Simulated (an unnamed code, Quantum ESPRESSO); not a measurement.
# Arsenene monolayer under biaxial strain: gauge factor of the least direct gap and its extrapolation to 3 % compression

## What is wanted

A strained optical device needs to know how far its direct absorption edge moves per cent of strain, and whether a few calculated strains suffice to predict another. For an arsenene monolayer, the least direct gap is known at four biaxial strains between −1.5 % and 3 %. This memo extracts the gauge factor and tests three extrapolations against a run at −3 % that was kept out of the fits.

| quantity | symbol | value | unit | origin |
| --- | --- | --- | --- | --- |
| strain of the withheld run | $\epsilon^*$ | −3 | % | setting of the series |
| gap at −1.5 % (first fitted row) | $E_a$ | 2.113 | eV | computed [1] |
| gap at 3 % (last fitted row) | $E_b$ | 1.671 | eV | computed [1] |

[1] Computed: Quantum ESPRESSO 7.5, plane-wave DFT, PBE, GBRV ultrasoft pseudopotentials.

The gaps are differences of Kohn–Sham levels in the PBE functional, taken on the points of the k mesh. The in-plane lattice was scaled while the heights of the atoms were held fixed.

## Which gap the number describes

Band edges from the vacuum level in the fitted rows, and both gaps (computed: Quantum ESPRESSO 7.5, plane-wave DFT, PBE, GBRV ultrasoft pseudopotentials):

| ε (%) | valence top (eV) | conduction bottom (eV) | fundamental gap (eV) | least direct gap (eV) |
| --- | --- | --- | --- | --- |
| −1.5 | −5.276 | −3.726 | 1.550 | 2.113 |
| 0 | −5.387 | −3.745 | 1.642 | 1.953 |
| 1.5 | −5.484 | −3.763 | 1.722 | 1.806 |
| 3 | −5.569 | −3.898 | 1.671 | 1.671 |

The distinction between the two gaps matters here. Between −1.5 % and 1.5 % the fundamental gap rises by about 0.17 eV, while the direct gap falls. By 3 % the two coincide, because a different conduction valley has become the lowest. The fundamental gap therefore has a kink between 1.5 % and 3 %, and no single line describes it. The direct gap changes smoothly throughout.

The table also shows the valence top moving more than the conduction bottom, but that conduction bottom belongs to two different valleys. If the valence top stays at the wave vector of the direct gap, as its smooth motion suggests, the conduction state of that gap lies at the valence top plus the direct gap: roughly −3.2 eV at −1.5 %, and −3.898 eV at 3 %. It falls by about 0.7 eV, against about 0.3 eV for the valence top. The conduction state thus drives the closing of the direct gap.

## Three forms for the gap

To first order in the biaxial strain $\epsilon$, each band edge moves by its deformation potential. The gap moves by their difference $D$:

$$E_g = E_0 + D\epsilon .$$

This neglects all curvature. Least squares gives $D=S_{xy}/S_{xx}$ in centred variables, and the line passes through the means.

A rival form with two parameters starts from hopping integrals and bonding–antibonding splittings that fall as powers of the bond length. If one power served for the whole gap, and the bond length followed the lattice constant, then

$$E_g=E_0(1+\epsilon)^{-p}\simeq E_0\left[1-p\epsilon+\tfrac12p(p+1)\epsilon^2\right],$$

with $\epsilon$ as a fraction. The curvature is now tied to the slope. The second assumption is not exact here: arsenene is not flat, and with fixed heights its bonds stretch by a smaller fraction than the lattice. The exponent is therefore an empirical one for the lattice constant.

A parabola frees the curvature. At equally spaced strains its second differences are constant, which is all that is needed to continue it by one row.

## Straight line and gauge factor

Fitted rows; u = ε less its mean, w = E_g less its mean; the sums of the last two columns are S_xx and S_xy (computed: Quantum ESPRESSO 7.5, plane-wave DFT, PBE, GBRV ultrasoft pseudopotentials):

| row | ε (%) | E_g (eV) | u | w | u² | u·w |
| --- | --- | --- | --- | --- | --- | --- |
| 1 | −1.5 | 2.113 | −2.25 | 0.2272 | 5.062 | −0.5112 |
| 2 | 0.0 | 1.953 | −0.75 | 0.0672 | 0.562 | −0.0504 |
| 3 | 1.5 | 1.806 | 0.75 | −0.0798 | 0.562 | −0.0598 |
| 4 | 3.0 | 1.671 | 2.25 | −0.2148 | 5.062 | −0.4833 |
| sum | 3.0 | 7.543 |  |  | 11.248 | −1.1047 |
| mean | 0.75 | 1.8858 |  |  |  |  |

The slope, with strain in per cent, is

$$D=\frac{S_{xy}}{S_{xx}}=\frac{-1.1047}{11.248}=-0.0982\ \text{eV per \%}.$$

Multiplying by 1000 meV/eV gives the gauge factor, −98.2 meV per %. Per unit strain, it is

$$D_1=100\times(-0.0982)=-9.82\ \text{eV}.$$

The intercept is

$$E_0=1.8858-(-0.0982)\times0.75=1.9594\ \text{eV}.$$

Residuals of the line, E_g less (intercept + slope × ε) (arithmetic):

| ε | E_g | line | residual |
| --- | --- | --- | --- |
| −1.5 | 2.113 | 2.1067 | 0.0063 |
| 0.0 | 1.953 | 1.9594 | −0.0064 |
| 1.5 | 1.806 | 1.8121 | −0.0061 |
| 3.0 | 1.671 | 1.6648 | 0.0062 |

The end rows lie above the line and the middle rows below it, so the misfit is curvature. Squaring the four residuals, adding them, dividing by $n-2=2$ and taking the root gives the scatter $s=0.0088$ eV.

At the withheld strain the line predicts

$$E^*_{\rm lin}=1.9594+(-0.0982)\times(-3)=2.254\ \text{eV}.$$

The usual standard error of such a prediction is

$$\sigma_{\rm pred}=0.0088\sqrt{1+\tfrac14+\frac{(-3-0.75)^2}{11.248}}=0.014\ \text{eV}.$$

Since the calculations are deterministic, this is a yardstick for the misfit, not a probability.

## Power law

The exponent is fixed by the first and last fitted rows:

$$p=-\frac{\ln(1.671/2.113)}{\ln(1.03/0.985)}=5.25 .$$

Continuing from the row at −1.5 % gives

$$E^*_{\rm pow}=2.113\left(\frac{0.970}{0.985}\right)^{-5.25}=2.290\ \text{eV}.$$

Textbook hopping integrals between p orbitals fall roughly as the inverse square of the bond length. The much larger exponent means that the gap does not scale like a single such integral; it is a difference of energies that respond unequally to bond lengths and angles.

## Parabola

Taken towards compression, the mean second difference is

$$\bar\delta^2=\frac{(2.113-1.953)-(1.806-1.671)}{2}=0.012\ \text{eV},$$

where the final half-unit has been dropped. Adding the step from 0 to −1.5 % and this difference to the row at −1.5 % gives

$$E^*_{\rm par}=2.113+(2.113-1.953)+0.012=2.285\ \text{eV}.$$

| step | symbol | value | unit |
| --- | --- | --- | --- |
| slope of the gap | $D$ | −0.0982 | eV per % |
| gap at zero strain on the line | $E_0$ | 1.9594 | eV |
| scatter about the line | $s$ | 0.0088 | eV |
| gauge factor of the gap | $D$ | −98.2 | meV per % |
| the same per unit strain | $D_1$ | −9.82 | eV |
| predicted gap, straight line | $E^*_{\rm lin}$ | 2.254 | eV |
| standard error of a prediction at the withheld row | $\sigma_{\rm pred}$ | 0.014 | eV |
| exponent of the power law through the first and last fitted rows | $p$ | 5.25 | – |
| predicted gap, power law | $E^*_{\rm pow}$ | 2.290 | eV |
| mean second difference of the four rows | $\bar\delta^2$ | 0.012 | eV |
| predicted gap, parabola: last row plus last step plus the second difference | $E^*_{\rm par}$ | 2.285 | eV |

## Test at the withheld strain

| quantity | by hand | reference | unit | hand value less reference |
| --- | --- | --- | --- | --- |
| least direct gap on the mesh at −3 %, parabola | 2.285 | 2.283 (a) | eV | +0.0020 |
| least direct gap on the mesh at −3 %, straight line | 2.254 | 2.283 (a) | eV | −0.029 |
| least direct gap on the mesh there, power law | 2.290 | 2.283 (a) | eV | +0.0070 |

(a) Full calculation of the withheld strain, by Quantum ESPRESSO 7.5, plane-wave DFT, PBE, GBRV ultrasoft pseudopotentials.

The reference is a full calculation at the same PBE level, so the test concerns the form of the law and not the accuracy of PBE. The parabola lies only 0.002 eV above it. The full calculation bends slightly less under compression than the fitted rows do: its second difference there is about 10 meV, against their mean of 12 meV.

The line is low by 0.029 eV, about twice its standard error. Missing curvature is the cause: the parabola lies 2.285 − 2.254 = 0.031 eV above the line, enough to account for the whole miss. About 6 meV of the miss arises because the least-squares line already passes below the row at −1.5 %, whereas the other two curves start from that row.

The power law is high by 0.007 eV. Its expansion gives a second difference of about 14 meV at zero strain, and more under compression, against the 12 meV found in the rows. Tying the curvature to the slope gives the right sign but slightly too much bending.

## Answer and its doubt

Use −98 meV per % as the average gauge factor of the direct gap from −1.5 % to 3 %. Taken step by step, the local value weakens from about −110 meV per % between −1.5 % and 0 to about −90 meV per % between 1.5 % and 3 %. For the gap at −3 %, the line gives 2.254 eV, the power law 2.290 eV and the parabola 2.285 eV; the parabola is the one to use. It comes within 0.002 eV of the full calculation, so four strains suffice for this one further step.

For a real sheet, the fixed heights are the main reservation about the slope. Under tension a free sheet changes its thickness in proportion to the strain, which alters $D$ itself at first order. The absolute gap is less trustworthy than its shift, because PBE gaps are too small.

A better design value calls for relaxing the atomic heights at each strain, then repeating at least three strains with a hybrid functional or a quasiparticle method, including spin–orbit coupling. Optical absorption on a sheet of independently measured strain would then test the shift, provided that the exciton binding changes little with strain.

## Range of validity

- **Strain:** The linear form holds for small, uniform biaxial strain while the same two states form the gap. Half the second difference gives a departure from the zero-strain tangent of about 6 meV at 1.5 %, growing as the square of the strain. Beyond that the parabola takes over, until another pair of states forms the least direct gap. Uniaxial strain or shear lowers the symmetry and needs separate deformation potentials.
- **Temperature:** The formula describes a static lattice. At finite temperature, thermal expansion and electron–phonon coupling add their own shifts.
- **Size:** It applies to an extended sheet. In ribbons or flakes a few nanometres wide, confinement and edge states become important.
- **Doping:** It applies at low carrier density. Heavy doping brings band filling and gap renormalisation.
- **Coupling:** It applies to the band gap of an isolated layer, before electron–hole attraction is counted. Stacking hybridises the states, a substrate changes the screening, and excitons place the optical onset below the quasiparticle gap.

Wall times in the study that this comes from, which may hold more runs than are used here (PBE, As, k-mesh 12×12×1), on shared hosts:

| program | run | atoms | cutoff | hardware | wall time |
| --- | --- | --- | --- | --- | --- |
| unnamed code | cell relaxation | 2 | 420 eV | 2 threads of Arm Neoverse V2 | 8.1 s |
